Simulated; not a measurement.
**Phonon-limited resistivity of CrMo2 in the C11b ordering**

Aim: how strongly do electrons couple to phonons in CrMo2 in the C11b ordering, and what resistivity does that give?

Main program and level: unnamed code; DFT LDA, scalar-relativistic, plane waves, PAW.

Report form: the programs' logs are mostly left out.

The structure was built from a prototype and need not be the compound's stable phase.

## (1) The structure

Symmetry: I4/mmm, No. 139, tetragonal system. Conventional cell: a = 3.065 Å, b = 3.065 Å, c = 9.196 Å, α = 90.00°, β = 90.00°, γ = 90.00°. Nearest to Cr lie 8 Mo at 2.65 Å. Nearest to Mo lie 4 Mo at 2.65 Å and 4 Cr at 2.65 Å. Farther neighbours are not listed.

Structure file:

```cif
data_structure
_symmetry_space_group_name_H-M 'P 1'
_symmetry_Int_Tables_number 1
_cell_length_a 3.0652
_cell_length_b 3.0652
_cell_length_c 5.0831
_cell_angle_alpha 72.452
_cell_angle_beta 72.452
_cell_angle_gamma 90.000
_cell_volume 43.20
loop_
_atom_site_label
_atom_site_type_symbol
_atom_site_fract_x
_atom_site_fract_y
_atom_site_fract_z
_atom_site_occupancy
Cr1 Cr 0.00000 0.00000 0.00000 1
Mo2 Mo 0.66667 0.66667 0.66667 1
Mo3 Mo 0.33333 0.33333 0.33333 1
```

## (2) Rough relaxation

Large forces or a large pressure at the start call for a first relaxation with loose thresholds.

input.yaml reads:

```yaml
crystal:
  lattice:
    - [3.06523, 0.0, 0.0]
    - [0.0, 3.06523, 0.0]
    - [1.53262, 1.53262, 4.59785]
  atoms:
    - { symbol: Cr, position: [0.0, 0.0, 0.0] }
    - { symbol: Mo, position: [0.66666667, 0.66666667, 0.66666667] }
    - { symbol: Mo, position: [0.33333333, 0.33333333, 0.33333333] }
kpoints:
  mp_grid: { grid: [8, 8, 8] }
hamiltonian:
  xc: lda
scf:
  occupations: { method: gaussian, width: 0.1 }
output:
  forces: true
  stress: true
  eigenvalues: true
relax:
  adjacent_minimum: "off"
  f_tol: 0.05
  max_steps: 80
  cell: { stress_tol: 0.5 }
```

Command:

```console
$ dft run input.yaml --threads 4 --pin off --max-ram 8192MiB --backend cpu --events-out ev --progress --plain --runs-dir out
```

Wall time 4.1 s (4 threads of Arm Neoverse V2, shared host); peak memory 0.38 GiB; 15 s of CPU time.

This run has no spin polarisation, although Cr can carry a moment.

The steps of the relaxation:

| step | energy less that of the first step (eV) | largest force component (eV/Å) | pressure (GPa) | volume (Å³) |
| --- | --- | --- | --- | --- |
| 1 | 0.0000 | 0.8157 | -11.39 | 43.20 |
| 2 | 0.0007 | 0.4453 | 15.11 | 39.31 |
| 3 | -0.1061 | 0.1452 | -0.32 | 41.27 |
| 4 | -0.1101 | 0.0391 | -0.23 | 41.24 |
| 5* | -0.1096 | 0.0391 | -0.26 | 41.24 |

Relaxation steps marked * repeat the geometry before them on a plane-wave basis chosen anew for their cell, so energy and pressure can jump there. Relaxation step 2 was tried and not accepted.

Forces are held to the 16 operations that the run works with; a distortion that breaks them can't arise in this run.

| conventional cell, symmetrised | before | after | change |
| --- | --- | --- | --- |
| a (Å) | 3.065 | 3.022 | -1.4 % |
| b (Å) | 3.065 | 3.022 | -1.4 % |
| c (Å) | 9.196 | 9.034 | -1.8 % |
| volume (Å³/atom) | 14.40 | 13.75 | -4.5 % |

The atoms that moved most (Å, as changes of fractional coordinates times the final cell):

| atom | dx | dy | dz | length |
| --- | --- | --- | --- | --- |
| Mo2 | 0.000 | 0.000 | 0.044 | 0.044 |
| Mo3 | 0.000 | 0.000 | -0.044 | 0.044 |

The relaxed structure:

```
Cr Mo
1.0
     3.02171    0.00000    0.00000
     0.00000    3.02171    0.00000
     1.51086    1.51086    4.51705
Cr Mo
1 2
Direct
  0.00000 0.00000 0.00000
  0.66183 0.66183 0.67633
  0.33817 0.33817 0.32367
```

This step gave:

```yaml
pressure: -0.2588 GPa
volume_per_atom: 13.75 Å³
metallic_on_mesh: yes
gap_on_the_k_mesh: 0 eV
```

The largest force is now 0.039 eV/Å and the largest stress component 0.27 GPa.

## (3) Relaxing cell and atoms

The structure is brought to rest under this functional.

input.yaml reads:

```yaml
crystal:
  lattice:
    - [3.0217110471, 0.0, -1.643e-06]
    - [0.0, 3.0217110471, -1.643e-06]
    - [1.5108579796, 1.5108579796, 4.5170470486]
  atoms:
    - { symbol: Cr, position: [0.0, 0.0, 0.0] }
    - { symbol: Mo, position: [0.6618336224, 0.6618336224, 0.6763327551] }
    - { symbol: Mo, position: [0.3381663776, 0.3381663776, 0.3236672449] }
kpoints:
  mp_grid: { grid: [10, 10, 10] }
hamiltonian:
  xc: lda
scf:
  occupations: { method: gaussian, width: 0.1 }
output:
  forces: true
  stress: true
  eigenvalues: true
  write_density: true
  write_potential: true
  elf: true
  volumetric_format: npy
relax:
  adjacent_minimum: "off"
  f_tol: 0.005
  max_steps: 80
  cell: { stress_tol: 0.05 }
```

Wall time 6.8 s (4 threads); peak memory 0.42 GiB.

The steps of the relaxation:

| step | energy less that of the first step (eV) | largest force component (eV/Å) | pressure (GPa) | volume (Å³) |
| --- | --- | --- | --- | --- |
| 1 | 0.0000 | 0.0794 | -0.78 | 41.24 |
| 2 | 0.0006 | 0.0835 | 1.02 | 41.00 |
| 3 | -0.0006 | 0.0053 | 0.03 | 41.13 |
| 4 | -0.0006 | 0.0024 | 0.02 | 41.14 |
| 5 | -0.0006 | 0.0024 | 0.02 | 41.14 |

The log counts 1 steps on a newly chosen plane-wave basis, not all of them marked here; energy and pressure can jump at such steps. Relaxation step 2 was tried and not accepted.

| conventional cell, symmetrised | before | after | change |
| --- | --- | --- | --- |
| a (Å) | 3.022 | 3.017 | -0.1 % |
| b (Å) | 3.022 | 3.017 | -0.1 % |
| c (Å) | 9.034 | 9.037 | +0.0 % |
| volume (Å³/atom) | 13.75 | 13.71 | -0.3 % |

Final coordinates:

```xyz
3
Lattice="3.0173 0.0000 0.0000 0.0000 3.0173 0.0000 1.5086 1.5086 4.5186" Properties=species:S:1:pos:R:3 pbc="T T T"
Cr    0.0000    0.0000    0.0000
Mo    3.0173    3.0173    3.0532
Mo    1.5086    1.5086    1.4654
```

This step gave:

```
pressure        : 0.01599 GPa
volume per atom : 13.71 Å³
```

Valence density in the ac plane of the conventional cell at fractional y = 0.000, with atoms of Cr and Mo within 0.2 Å of it. It is the smooth field of the valence electrons, not physical close to the nuclei.

Values in e/Å³, 24 rows by 14 columns, each cell a mean:
```
15 11  6  2  1  0  0  0  0  0  1  2  7 12
 3  2  1  1  0  0  0  0  0  0  0  1  2  3
 0  0  0  0  0  0  0  0  0  0  0  0  0  0
 0  0  0  0  0  0  0  0  0  0  0  0  0  0
 0  0  0  0  0  0  0  0  0  0  0  0  0  0
 1  1  1  1  0  0  0  0  0  0  0  1  1  1
 5  4  3  1  1  0  0  0  0  0  1  2  3  4
 6  6  5  3  1  0  0  0  0  0  1  3  5  6
 6  6  5  2  1  0  0  0  0  0  1  3  5  6
 4  3  2  1  1  0  0  0  0  0  1  1  2  3
 1  1  1  0  0  0  0  0  0  0  0  0  1  1
 0  0  0  0  0  0  0  0  0  0  0  0  0  0
 0  0  0  0  0  0  0  0  0  0  0  0  0  0
 2  1  1  1  0  0  0  0  0  0  0  1  1  2
 5  5  3  2  1  0  0  0  0  0  1  2  4  5
 7  6  5  3  1  0  0  0  0  0  1  3  6  7
 6  6  4  2  1  0  0  0  0  0  1  3  5  6
 3  2  2  1  0  0  0  0  0  0  1  1  2  2
 1  1  0  0  0  0  0  0  0  0  0  0  0  1
 0  0  0  0  0  0  0  0  0  0  0  0  0  0
 0  0  0  0  0  0  0  0  0  0  0  0  0  0
 1  1  1  0  0  0  0  0  0  0  0  0  1  1
 7  6  3  1  0  0  0  0  0  0  1  1  3  6
20 15  7  2  1  0  0  0  0  0  1  3  9 16
```
Columns run along a (3.0 Å), rows up along c (9.0 Å), edges of the conventional cell, whose origin can differ from the input's. Atoms in or near the plane, at fractional coordinates: Cr at (0.00, 0.00), Mo at (0.00, 0.34), Mo at (0.00, 0.66).

ELF in the ac plane of the conventional cell at fractional y = 0.000, with atoms of Cr and Mo within 0.2 Å of it. It is the smooth field of the valence electrons, not physical close to the nuclei.

Values, 24 rows by 14 columns, each cell a mean:
```
0.87 0.82 0.66 0.35 0.15 0.20 0.34 0.41 0.32 0.18 0.18 0.43 0.70 0.83
0.44 0.40 0.32 0.22 0.24 0.33 0.42 0.44 0.40 0.31 0.23 0.26 0.35 0.42
0.16 0.18 0.23 0.31 0.38 0.40 0.39 0.39 0.39 0.39 0.36 0.29 0.22 0.17
0.33 0.36 0.40 0.44 0.43 0.39 0.34 0.32 0.35 0.39 0.44 0.43 0.39 0.35
0.23 0.25 0.30 0.37 0.40 0.40 0.39 0.38 0.39 0.41 0.40 0.35 0.29 0.25
0.33 0.32 0.29 0.27 0.31 0.37 0.43 0.45 0.42 0.36 0.29 0.27 0.29 0.32
0.67 0.67 0.62 0.45 0.28 0.27 0.36 0.41 0.34 0.26 0.30 0.49 0.64 0.68
0.46 0.59 0.69 0.59 0.33 0.21 0.26 0.33 0.25 0.20 0.39 0.63 0.69 0.57
0.54 0.64 0.70 0.57 0.31 0.20 0.27 0.33 0.25 0.22 0.38 0.63 0.70 0.61
0.62 0.61 0.55 0.38 0.25 0.27 0.36 0.41 0.34 0.26 0.29 0.44 0.56 0.61
0.27 0.27 0.26 0.27 0.32 0.38 0.43 0.44 0.42 0.37 0.31 0.27 0.27 0.27
0.28 0.30 0.35 0.41 0.45 0.45 0.43 0.42 0.43 0.45 0.44 0.40 0.34 0.29
0.22 0.24 0.28 0.35 0.40 0.42 0.43 0.42 0.43 0.42 0.39 0.33 0.27 0.24
0.43 0.41 0.36 0.29 0.28 0.33 0.41 0.44 0.40 0.32 0.26 0.30 0.36 0.41
0.65 0.67 0.65 0.49 0.29 0.24 0.32 0.38 0.30 0.23 0.32 0.54 0.67 0.68
0.45 0.57 0.69 0.60 0.32 0.20 0.26 0.31 0.24 0.20 0.39 0.65 0.69 0.54
0.60 0.67 0.70 0.54 0.30 0.23 0.30 0.36 0.28 0.22 0.36 0.60 0.69 0.65
0.57 0.55 0.47 0.34 0.27 0.32 0.41 0.45 0.39 0.30 0.28 0.37 0.49 0.56
0.21 0.22 0.24 0.29 0.36 0.40 0.42 0.42 0.42 0.39 0.34 0.28 0.24 0.22
0.31 0.33 0.38 0.43 0.43 0.40 0.36 0.34 0.36 0.40 0.43 0.41 0.37 0.33
0.25 0.28 0.34 0.40 0.42 0.39 0.36 0.35 0.37 0.40 0.42 0.39 0.33 0.27
0.20 0.21 0.21 0.25 0.31 0.38 0.41 0.42 0.41 0.37 0.30 0.22 0.20 0.20
0.68 0.63 0.49 0.28 0.19 0.27 0.39 0.44 0.37 0.24 0.19 0.32 0.52 0.64
0.93 0.88 0.73 0.39 0.15 0.16 0.31 0.40 0.28 0.15 0.18 0.48 0.77 0.90
```
Columns run along a (3.0 Å), rows up along c (9.0 Å), edges of the conventional cell, whose origin can differ from the input's. Atoms in or near the plane, at fractional coordinates: Cr at (0.00, 0.00), Mo at (0.00, 0.34), Mo at (0.00, 0.66).

Electrostatic potential energy in the ac plane of the conventional cell at fractional y = 0.000, with atoms of Cr and Mo within 0.2 Å of it. With pseudopotentials it is smooth inside the atoms' cores, unlike the true potential.

Ten even steps from '0' (-59 eV) to '9' (23 eV), each cell a mean:
```
44568999997554
56689999999766
88999999999998
99999999999999
99999999999999
67789999999877
22468999997532
00147899986310
00147899986310
33578999998643
78899999999987
99999999999999
99999999999999
56789999999876
11358999997531
00146899986300
00247999987410
44678999998754
88999999999988
99999999999999
99999999999999
77899999999987
45578999998655
44457999997544
```
Columns run along a (3.0 Å; values clipped at the 3rd and 97th percentile), rows up along c (9.0 Å), edges of the conventional cell, whose origin can differ from the input's. Atoms in or near the plane, at fractional coordinates: Cr at (0.00, 0.00), Mo at (0.00, 0.34), Mo at (0.00, 0.66).

The largest force is now 0.0024 eV/Å and the largest stress component 0.016 GPa.

## (4) Tight relaxation

Phonons are second derivatives about the minimum, so the remaining forces must be small: the thresholds are tightened.

input.yaml reads:

```yaml
crystal:
  lattice:
    - [3.017263918, 0.0, -1.6406e-06]
    - [0.0, 3.017263918, -1.6406e-06]
    - [1.5086344159, 1.5086344159, 4.5185568322]
  atoms:
    - { symbol: Cr, position: [0.0, 0.0, 0.0] }
    - { symbol: Mo, position: [0.6621529368, 0.6621529368, 0.6756941263] }
    - { symbol: Mo, position: [0.3378470632, 0.3378470632, 0.3243058737] }
kpoints:
  mp_grid: { grid: [10, 10, 10] }
hamiltonian:
  xc: lda
scf:
  occupations: { method: methfessel_paxton, width: 0.2 }
output:
  forces: true
  stress: true
  eigenvalues: true
relax:
  adjacent_minimum: "off"
  f_tol: 0.001
  max_steps: 60
  cell: { stress_tol: 0.01 }
```

Elapsed: 5.8 s, on 4 threads; peak memory 0.42 GiB; 21 s of CPU time.

Little changed from the start: no atom moved by 0.005 Å and no cell edge by 0.1 %.

Numbers from this step:

| Quantity | Value |
| --- | --- |
| pressure | -0.002148 GPa |

The largest force is now 4.1e-6 eV/Å and the largest stress component 0.0029 GPa, small enough for phonons.

## (5) Phonons by linear response: q 2×2×2, k 6×6×6

Before any scattering is computed, the phonons show whether the structure is a minimum.

input.yaml reads:

```yaml
crystal:
  lattice:
    - [3.016985983, 0.0, -1.6404e-06]
    - [0.0, 3.016985983, -1.6404e-06]
    - [1.5084954488, 1.5084954488, 4.5192004262]
  atoms:
    - { symbol: Cr, position: [0.0, 0.0, 0.0] }
    - { symbol: Mo, position: [0.6621347217, 0.6621347217, 0.6757305565] }
    - { symbol: Mo, position: [0.3378652783, 0.3378652783, 0.3242694435] }
kpoints:
  mp_grid: { grid: [6, 6, 6] }
hamiltonian:
  xc: lda
scf:
  occupations: { method: methfessel_paxton, width: 0.2 }
output:
  eigenvalues: true
phonons:
  method: dfpt
  qmesh: [2, 2, 2]
  temperatures: { t_max: 1000, t_step: 50 }
  qpath:
    path:
      - [[0.0, 0.0, 0.0], [0.5, 0.5, 0.5], [0.5, 0.5, 0.75], [0.5, 0.0, 0.5], [0.0, 0.0, 0.0], [0.0, 0.0, 0.5], [0.44429001, 0.0, 0.72214501]]
      - [[0.55570999, 0.0, 0.27785499], [0.0, 0.0, 0.0]]
      - [[0.5, 0.5, 0.5], [0.55570999, 0.44429001, 0.5]]
      - [[0.44429001, 0.44429001, 0.94429001], [0.0, 0.0, 0.5]]
    npoints: 10
```

Wall time 43 s (4 threads); peak memory 0.67 GiB; 2.7 min of CPU time.

Numbers from this step:

```yaml
zero_point_energy: 0.1108 eV/cell
share_of_imaginary_modes_in_the_plain_interpolation_between_solved_wavevectors: 0
highest_frequency_solved_or_plainly_interpolated: 299.2 cm⁻¹
debye_temperature_second_moment: 383 K
```

Solved on the 2×2×2 mesh alone; all other wavevectors are interpolated. The phonon branches at the labelled points (cm⁻¹):

| point | branch 1 | branch 2 | branch 3 | branch 4 | branch 5 | branch 6 | branch 7 | branch 8 | branch 9 |
| --- | --- | --- | --- | --- | --- | --- | --- | --- | --- |
| Γ | 0 | 0 | 0 | 163 | 163 | 170 | 170 | 258 | 284 |
| halfway | 113 | 164 | 180 | 189 | 209 | 217 | 223 | 258 | 277 |
| X | 140 | 209 | 213 | 221 | 221 | 234 | 254 | 262 | 294 |
| halfway | 147 | 209 | 210 | 213 | 222 | 230 | 260 | 269 | 290 |
| P | 158 | 196 | 212 | 212 | 224 | 224 | 264 | 281 | 281 |
| halfway | 148 | 174 | 187 | 196 | 199 | 235 | 264 | 271 | 283 |
| N | 101 | 142 | 157 | 159 | 187 | 235 | 264 | 274 | 299 |
| halfway | 102 | 106 | 140 | 165 | 180 | 193 | 214 | 252 | 291 |
| Γ | 0 | 0 | 0 | 163 | 163 | 170 | 170 | 258 | 284 |
| halfway | 54 | 54 | 117 | 146 | 146 | 175 | 175 | 184 | 290 |
| M | 80 | 93 | 93 | 117 | 117 | 178 | 178 | 225 | 242 |
| halfway | 94 | 105 | 119 | 166 | 170 | 182 | 221 | 242 | 253 |
| S | 110 | 126 | 132 | 178 | 194 | 228 | 261 | 283 | 286 |
| jump to S0 | 110 | 126 | 132 | 178 | 194 | 228 | 261 | 283 | 286 |
| halfway | 101 | 117 | 149 | 150 | 191 | 200 | 221 | 270 | 285 |
| Γ | 0 | 0 | 0 | 163 | 163 | 170 | 170 | 258 | 284 |
| jump to X | 140 | 209 | 213 | 221 | 221 | 234 | 254 | 262 | 294 |
| halfway | 140 | 209 | 213 | 219 | 221 | 236 | 252 | 263 | 293 |
| R | 139 | 207 | 212 | 216 | 220 | 239 | 249 | 264 | 292 |
| jump to G | 139 | 207 | 212 | 216 | 220 | 239 | 249 | 264 | 292 |
| halfway | 118 | 155 | 160 | 179 | 181 | 202 | 240 | 242 | 257 |
| M | 80 | 93 | 93 | 117 | 117 | 178 | 178 | 225 | 242 |

Lowest modes at the softest wavevector of the mesh. The modes at q = (0.000, 0.000, 0.500) (shares of kinetic energy by element, %):

| mode | frequency (cm⁻¹) | Cr % | Mo % |
| --- | --- | --- | --- |
| 1 | 80.1 | 19 | 81 |
| 2 | 93.2 | 0 | 100 |
| 3 | 93.2 | 0 | 100 |
| 4 | 117.3 | 46 | 54 |
| 5 | 117.3 | 46 | 54 |
| 6 | 177.6 | 54 | 46 |

Displacements in mode 1 (80.1 cm⁻¹), the largest set to 1, in the home cell:
```
Cr1  0.00  0.00 -0.93
Mo2  0.00  0.00 -1.00
Mo3  0.00  0.00  1.00
```

Displacements in mode 4 (117.3 cm⁻¹), the largest set to 1, in the home cell:
```
Cr1  0.28  1.00  0.00
Mo2 -0.16 -0.57  0.00
Mo3  0.16  0.57  0.00
```

Among the solved wavevectors the lowest mode, translations apart, is 80.1 cm⁻¹, so these are real on this k mesh.

## (6) Coupling and resistivity: q 2×2×2, k 6×6×6, scattering 8×8×8

A first run on coarse meshes.

input.yaml: that of step 5 with these lines changed.

```diff
@@ -28 +28,5 @@
     npoints: 10
+  electrical_resistivity:
+    mesh: [8, 8, 8]
+    temperatures: [20.0, 50.0, 77.0, 100.0, 150.0, 200.0, 300.0, 400.0, 600.0, 800.0]
+  electron_occupations: "off"
```

Run time: 99 s. Hardware: 4 threads; peak memory 0.74 GiB.

Numbers from this step:

- resistivity at 300 K: 10.98 μΩ cm, mean of the axes
- coupling constant λ: 0.67
- density of states at the Fermi level: 1.049 states/eV a spin and cell
- log mean phonon energy ħω_log: 20.69 meV
- transport coupling constant λ_tr: 0.6052, 0.6052, 0.6576 (xx, yy, zz)
- Drude plasma energy: 7.8, 7.8, 7.566 eV (xx, yy, zz)
- resistivity times mean free path: 5.794, 5.794, 6.156 × 10⁻¹⁶ Ω m² (xx, yy, zz)
- second-moment phonon energy ħω₂: 22.74 meV, from the broadened α²F curve

The Eliashberg function α²F has structure finer than the step of the table below, so its rows give means over 1 meV, whole bins alone (the curve runs from 0.145 to 37.0 meV). Peaks (meV: height): α²F 17.2: 0.462, 23.3: 0.593, 28.8: 0.311, 32.0: 0.336, 34.6: 0.281; α²F tr 17.2: 0.418, 22.2: 0.554, 28.8: 0.290, 32.0: 0.345, 34.6: 0.269.

Eliashberg function α²F against phonon energy; means over each step:

| phonon energy (meV) | α²F | α²F tr |
| --- | --- | --- |
| 2 | 1.8e-6 | 0 |
| 3 | 9.6e-5 | 8.3e-6 |
| 4 | 3.3e-4 | 1.1e-4 |
| 5 | 7.7e-4 | 2.6e-4 |
| 6 | 0.00148 | 5.6e-4 |
| 7 | 0.00255 | 0.00123 |
| 8 | 0.00414 | 0.00245 |
| 9 | 0.00622 | 0.00429 |
| 10 | 0.0165 | 0.0199 |
| 11 | 0.0482 | 0.0585 |
| 12 | 0.0814 | 0.0845 |
| 13 | 0.133 | 0.117 |
| 14 | 0.199 | 0.163 |
| 15 | 0.244 | 0.202 |
| 16 | 0.335 | 0.284 |
| 17 | 0.421 | 0.378 |
| 18 | 0.308 | 0.278 |
| 19 | 0.258 | 0.232 |
| 20 | 0.303 | 0.275 |
| 21 | 0.390 | 0.360 |
| 22 | 0.568 | 0.526 |
| 23 | 0.583 | 0.531 |
| 24 | 0.468 | 0.447 |
| 25 | 0.340 | 0.340 |
| 26 | 0.280 | 0.279 |
| 27 | 0.232 | 0.235 |
| 28 | 0.226 | 0.223 |
| 29 | 0.267 | 0.251 |
| 30 | 0.176 | 0.165 |
| 31 | 0.205 | 0.204 |
| 32 | 0.301 | 0.309 |
| 33 | 0.238 | 0.256 |
| 34 | 0.212 | 0.223 |
| 35 | 0.257 | 0.242 |
| 36 | 0.190 | 0.169 |

Resistivity, by row:

| T (K) | ρ_xx (μΩ cm) | ρ_yy | ρ_zz | ρ by Ziman's lowest order, mean | ρ by relaxation times, mean | within 2 % of the coarser mesh |
| --- | --- | --- | --- | --- | --- | --- |
| 20 | 0.002301 | 0.002301 | 0.002994 | 0.006851 | 0.003342 | no |
| 50 | 0.2571 | 0.2571 | 0.3172 | 0.4512 | 0.2932 | no |
| 77 | 1.047 | 1.047 | 1.253 | 1.471 | 1.178 | no |
| 100 | 1.979 | 1.979 | 2.326 | 2.535 | 2.213 | no |
| 150 | 4.194 | 4.194 | 4.842 | 4.956 | 4.656 | no |
| 200 | 6.362 | 6.362 | 7.296 | 7.342 | 7.04 | no |
| 300 | 10.49 | 10.49 | 11.96 | 11.98 | 11.57 | no |
| 400 | 14.45 | 14.45 | 16.43 | 16.51 | 15.92 | no |
| 600 | 22.13 | 22.13 | 24.95 | 25.43 | 24.31 | no |
| 800 | 29.57 | 29.57 | 33.06 | 34.27 | 32.4 | no |

By its own test the run is not converged in the mesh. λ = 0.67 and 11.0 μΩ cm at 300 K. The run's own test puts 113 % between its two finest meshes on the component of the resistivity at 300 K that moves most, so it is not converged.

[end of part 1 of 3]

[Logs are printed without paths, hosts, clocks, repeated set-up lines and the standing remarks that a program may print on its own settings, such as how far it seeks lower states.]

[Hosts, paths, dates, database ids (printed as entryN), source tags and the programs' standing remarks are cut or masked in the printed files.]
